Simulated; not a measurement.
# 5-layer 2H-WSSe (2H stacking) in a perpendicular field, part 3 of 3

What dipole does a perpendicular field induce in the 5-layer 2H-WSSe (2H stacking)? A positive field points along +c.

Plane-wave DFT, PBE-D3(BJ), built-in PAW.

So far, work function, upper face (eV): step 3 (single point, field 0, start network) 5.64.

### Step 7. Single point, field 0.3 V/Å

Input file input.yaml:

```yaml
crystal:
  lattice:
    - [3.2164991399, 0.0, 0.0]
    - [-1.60824957, 2.7855699664, 0.0]
    - [0.0, 0.0, 46.1772109878]
  atoms:
    - { symbol: Se, position: [0.3333333333, 0.6666666667, 0.1949013335] }
    - { symbol: W, position: [0.0, 0.0, 0.2321674044] }
    - { symbol: S, position: [0.3333333333, 0.6666666667, 0.2655608512] }
    - { symbol: Se, position: [0.0, 0.0, 0.3299032212] }
    - { symbol: W, position: [0.3333333333, 0.6666666667, 0.3671234314] }
    - { symbol: S, position: [0.0, 0.0, 0.4004846147] }
    - { symbol: Se, position: [0.3333333333, 0.6666666667, 0.4648270832] }
    - { symbol: W, position: [0.0, 0.0, 0.5020406331] }
    - { symbol: S, position: [0.3333333333, 0.6666666667, 0.5353984206] }
    - { symbol: Se, position: [0.0, 0.0, 0.5997032093] }
    - { symbol: W, position: [0.3333333333, 0.6666666667, 0.6369197729] }
    - { symbol: S, position: [0.0, 0.0, 0.6702620297] }
    - { symbol: Se, position: [0.3333333333, 0.6666666667, 0.7344720452] }
    - { symbol: W, position: [0.0, 0.0, 0.7716794159] }
    - { symbol: S, position: [0.3333333333, 0.6666666667, 0.8050986665] }
kpoints:
  mp_grid: { grid: [18, 18, 1] }
  band_path:
    path: [[0, 0, 0], [0.5, 0, 0], [0.33333333, 0.33333333, 0], [0, 0, 0]]
    npoints: 16
hamiltonian:
  xc: pbe
  dispersion: d3bj
scf:
  occupations: { method: fermi_dirac, width: 0.02585 }
  convergence: { dr2_threshold: 1.0e-10 }
efield:
  axis: 3
  dipole_correction: true
  ramp_position: 0.97
  ramp_width: 0.06
  amplitude: 0.3
output:
  write_potential: true
  write_density: true
  volumetric_format: npy
```

Started as:

```sh
$ dft run input.yaml --threads 4 --pin off --max-ram 16384MiB --backend cpu --events-out ev --progress --plain --runs-dir out
```

Numbers of over 12 decimals in the logs are rounded to 6 here.

Output:

```text
[...]
Crystal: 15 atoms, lattice volume = 413.738 Å³
Basis set: ecut = 420 eV, 8219 PW (Γ)
Bands: 108, of which v1, the nominal top of the filled ones, is band 90 counted from 1 (89 counted from 0)
Symmetry: 6 space group operations
[...]
k-points: 37 of 324 (time reversal used)
[...]
k-point 0: bands = [... 86 lower, 6.4047, 6.7171, 7.0307, 7.4875, 8.6554, 8.6554, 8.9134, 8.9134, ... 14 higher]
  k-point 1: bands = [... 86 lower, 6.3873, 6.6909, 6.9811, 7.4211, 8.6051, 8.6997, 8.7061, 8.9003, ... 14 higher]
  k-point 2: bands = [... 86 lower, 6.2390, 6.5549, 6.8332, 7.2329, 8.2636, 8.5455, 8.6271, 8.8686, ... 14 higher]
  k-point 36: bands = [... 86 lower, 6.1119, 6.4588, 6.8030, 7.3311, 7.5359, 7.9680, 8.3117, 8.5066, ... 14 higher]
[key lines of the parts left out:]
SCF converged after 27 iterations
Free energy (F): -83796.231712 eV
Fermi energy:    7.400864 eV
Dipole field:    D = 0.146613 V/Å  (p = 0.335224 e·Å, saw-weighted, corrected)
```

Wall time 3.2 min (4 threads of Arm Neoverse V1, shared host); peak memory 2.3 GiB; 13 min of CPU time.

The dipole is 0.335 e·Å, 0.448 e·Å from its value without field.

### Step 8. Response, atoms held

This step: plane-wave DFT, PBE-D3(BJ), built-in PAW; response to a field along the normal, atoms held.

The dipoles give the slope, and the difference of two potentials shows where the field is screened.

This step gave:

```yaml
equivalent_conductor_thickness_p_eps_0ae: 30.09 Å
distance_between_the_outer_atoms: 28.18 Å
```

The dipole of the cell by applied field:

| applied field (V/Å) | dipole of the cell (e·Å) |
| --- | --- |
| -0.100 | -0.262 |
| 0.000 | -0.113 |
| 0.100 | 0.0361 |
| 0.200 | 0.186 |
| 0.300 | 0.335 |

Local field over the applied field, running mean. From the potentials at -0.1 and 0.1 V/Å; running mean over 2.8 Å. Local field over applied field against z:

z (Å), local field over applied field and a bar from the least value:
```
        5      0.993 ##############################
        6      0.950 #############################
        7      0.756 #######################
        8      0.434 #############
        9      0.146 #####
       10      0.031 #
       11      0.020 #
       12      0.022 #
       13      0.035 #
       14      0.034 #
       15      0.017 #
       16      0.004 
       17      0.001 
       18     -0.001 
       19     -0.005 
       20     -0.007 
       21     -0.005 
       22     -0.002 
       23     -0.001 
       24     -0.002 
       25     -0.007 
       26     -0.010 
       27     -0.009 
       28     -0.003 
       29     -0.001 
       30      0.004 
       31      0.030 #
       32      0.058 ##
       33      0.057 ##
       34      0.035 #
       35      0.024 #
       36      0.042 ##
       37      0.148 #####
       38      0.432 #############
       39      0.748 #######################
       40      0.949 #############################
       41      0.994 ##############################
```

The induced electron density oscillates, so the rows of the table below give means over windows of 1 Å about each position, cut where the curve ends. Its maxima inside the range that stand out by 2 % of the span (Å: e/Å³ per V/Å): 7.9: 0.00365, 10.7: 0.00118, 12.3: -7.2e-5, 14.1: 3.1e-4, 16.9: 1.5e-4, 29.0: 1.3e-4, 29.9: 3.1e-4, 30.9: 4.1e-5, 32.9: 4.1e-4, 33.8: 4.9e-4, 35.2: 5.1e-4, 36.1: 9.6e-4, 37.4: -6.6e-4. Its minima: 10.1: -0.00105, 11.3: -2.7e-4, 13.0: -3.0e-4, 16.2: -1.2e-4, 28.6: -1.0e-4, 29.4: -1.5e-4, 30.4: -3.1e-4, 31.6: -7.0e-4, 33.2: 2.5e-4, 34.8: -6.4e-4, 35.5: -4.6e-4, 36.9: -0.00110, 38.1: -0.00369.

Electrons, planar mean, per unit field. Induced electron density against z; means over each step:

| z (Å) | induced electron density (e/Å³ per V/Å) |
| --- | --- |
| 5 | 2.9e-5 |
| 6 | 2.4e-4 |
| 7 | 0.00144 |
| 8 | 0.00298 |
| 9 | 8.7e-4 |
| 10 | -4.4e-4 |
| 11 | 3.6e-4 |
| 12 | -8.9e-5 |
| 13 | -2.1e-4 |
| 14 | 2.1e-4 |
| 15 | 1.2e-4 |
| 16 | -5.1e-5 |
| 17 | 5.6e-5 |
| 18 | 7.0e-6 |
| 19 | 3.0e-5 |
| 20 | 3.1e-6 |
| 21 | -3.8e-5 |
| 22 | -7.6e-6 |
| 23 | 6.7e-6 |
| 24 | 1.8e-6 |
| 25 | 4.1e-5 |
| 26 | 2.7e-5 |
| 27 | -4.5e-5 |
| 28 | -4.5e-5 |
| 29 | -1.2e-5 |
| 30 | 2.6e-6 |
| 31 | -1.9e-4 |
| 32 | -3.5e-4 |
| 33 | 3.2e-4 |
| 34 | 2.4e-4 |
| 35 | -1.6e-4 |
| 36 | 2.2e-4 |
| 37 | -8.2e-4 |
| 38 | -0.00289 |
| 39 | -0.00152 |
| 40 | -2.4e-4 |
| 41 | -2.8e-5 |

By hand: between -0.1 and 0.1 V/Å the dipole changes by 0.2980 e·Å, a slope of 1.490 e·Å²/V. A perfect conductor of thickness t has p = ε₀AEt, so t = 180.95 × 1.490 / 8.960 = 30.09 Å (e/ε₀ = 180.95 V·Å, A in Å²).

The induced dipole is that of a conductor 30.09 Å thick.

### Step 9. Summary of results

| Property | Result |
| --- | --- |
| gap without field | none |
| work function, upper face | 5.64 eV |
| step between the vacuum levels | 2.28 eV |
| equivalent conductor thickness, atoms held | 30.1 Å |

The induced dipole equals that of a perfect conductor 30.09 Å thick, while the outer atoms lie 28.18 Å apart. The two faces differ: the vacuum level above lies 2.28 eV higher than the one below. There is no gap over 0.03 eV, with or without the field. The main runs have no spin polarisation; a magnetic state could lie lower and would change these results. Spin-orbit coupling is left out, which matters for the bands of elements this heavy.

[Logs are printed without paths, hosts, clocks, repeated set-up lines and the standing remarks that a program may print on its own settings, such as how far it seeks lower states.]

[Hosts, paths, dates, database ids (printed as entryN), source tags and the programs' standing remarks are cut or masked in the printed files.]

[Maps of the electrostatic potential energy from the program leave out the sawtooth potential of an applied field or a dipole correction, so their vacuum need not be flat; planar profiles and work functions include it.]
